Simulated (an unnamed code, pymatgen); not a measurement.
# What cell gives these lines?

A single-phase powder gives the lines below with neutrons of λ = 1.622 Å. It contains Zn, Ni and Si. Its calculated density is 5.15 g/cm³.

Simulated with pymatgen: kinematic powder neutron diffraction, constant wavelength, bound coherent scattering lengths of natural elements, Lorentz factor 1/(sin² θ cos θ), nuclear scattering alone; isotropic B of 0.46 Å² (Zn), 0.42 Å² (Ni) and 0.59 Å² (Si). Listed are lines of intensity 1 or more between 5° and 90°.

| 2θ (°) | d (Å) | I |
| --- | --- | --- |
| 15.283 | 6.0990 | 16.0 |
| 26.488 | 3.5400 | 6.5 |
| 30.721 | 3.0616 | 10.1 |
| 30.846 | 3.0495 | 8.6 |
| 41.099 | 2.3104 | 100.0 |
| 46.757 | 2.0438 | 90.6 |
| 49.479 | 1.9379 | 10.1 |
| 54.541 | 1.7700 | 1.7 |
| 54.777 | 1.7630 | 14.1 |
| 56.992 | 1.6999 | 3.3 |
| 57.069 | 1.6978 | 16.3 |
| 63.981 | 1.5308 | 45.8 |
| 64.267 | 1.5247 | 14.0 |
| 70.779 | 1.4004 | 3.2 |
| 74.621 | 1.3380 | 2.1 |
| 74.820 | 1.3349 | 8.7 |
| 76.712 | 1.3069 | 4.2 |
| 82.891 | 1.2252 | 62.7 |
| 83.150 | 1.2221 | 57.7 |
| 83.344 | 1.2198 | 2.6 |
| 86.832 | 1.1800 | 33.9 |
| 88.859 | 1.1585 | 4.2 |
| 89.181 | 1.1552 | 2.4 |
| 89.373 | 1.1533 | 4.0 |

Q: What are the crystal system, the lattice parameters and the possible space groups?

The lines index on hexagonal axes, where 1/d² = 4(h² + hk + k²)/(3a²) + l²/c². Least squares over the listed lines gives 4/(3a²) = 0.079798 and 1/c² = 0.026883 Å⁻².

| 2θ (°) | 1/d² obs | hkl | 1/d² calc |
| --- | --- | --- | --- |
| 15.283 | 0.02688 | 001 | 0.02688 |
| 26.488 | 0.07980 | 100 | 0.07980 |
| 30.721 | 0.10668 | 101 | 0.10668 |
| 30.846 | 0.10753 | 002 | 0.10753 |
| 41.099 | 0.18733 | 102 | 0.18733 |
| 46.757 | 0.23939 | 110 | 0.23940 |
| 49.479 | 0.26628 | 111 | 0.26628 |
| 54.541 | 0.31919 | 200 | 0.31919 |
| 54.777 | 0.32175 | 103 | 0.32175 |
| 56.992 | 0.34608 | 201 | 0.34608 |
| 57.069 | 0.34693 | 112 | 0.34693 |
| 63.981 | 0.42672 | 202 | 0.42673 |
| 64.267 | 0.43014 | 004 | 0.43014 |
| 70.779 | 0.50993 | 104 | 0.50993 |
| 74.621 | 0.55859 | 210 | 0.55859 |
| 74.820 | 0.56114 | 203 | 0.56114 |
| 76.712 | 0.58547 | 211 | 0.58547 |
| 82.891 | 0.66612 | 212 | 0.66612 |
| 83.150 | 0.66953 | 114 | 0.66953 |
| 83.344 | 0.67209 | 005 | 0.67209 |
| 86.832 | 0.71819 | 300 | 0.71819 |
| 88.859 | 0.74506 | 301 | 0.74507 |
| 89.181 | 0.74933 | 204 | 0.74933 |
| 89.373 | 0.75188 | 105 | 0.75188 |

Cell: a = 4.0876 Å, c = 6.0990 Å; volume 88.3 Å³.

In the true structure no condition holds for general hkl: the lattice is primitive. The space group sets no further condition on zones or rows. Absences alone leave P3, P-3, P312, P321, P3m1, P31m, P-31m, P-3m1, P6, P-6, P6/m, P622, P6mm, P-6m2, P-62m and P6/mmm; intensities must choose among them.

The cell's mass is ρV/1.6605 = 274 u, which 1 × Zn2Si3Ni (273.77 u each) matches.

Structure used (Zn₂Si₃Ni, P-6m2 (no. 187)):

```
site  atom    x    y       z
  2h    Zn  1/3  2/3  0.7818
  1e    Ni  2/3  1/3       0
  1b    Si    0    0     1/2
  1a    Si    0    0       0
  1f    Si  2/3  1/3     1/2
```

The structure is made up (other elements in a known structure type) and was relaxed with DFT (PBE) in that symmetry; it need not be stable.

What the underlying runs cost (Zn2Si3Ni), all on 4 threads of AMD EPYC 7B13 (Zen 3), shared host:

| program | run | level | atoms | k-mesh | cutoff | wall time |
| --- | --- | --- | --- | --- | --- | --- |
| pymatgen | neutron powder pattern | – | – | – | – | 1.4 s |
| unnamed code | cell relaxation | PBE, spin-polarised | 6 | 9×9×4 | 420 eV | 1.7 min |

[Logs are printed without paths, hosts, clocks, repeated set-up lines and the standing remarks that a program may print on its own settings, such as how far it seeks lower states.]

[A formula made up here can match a known compound.]
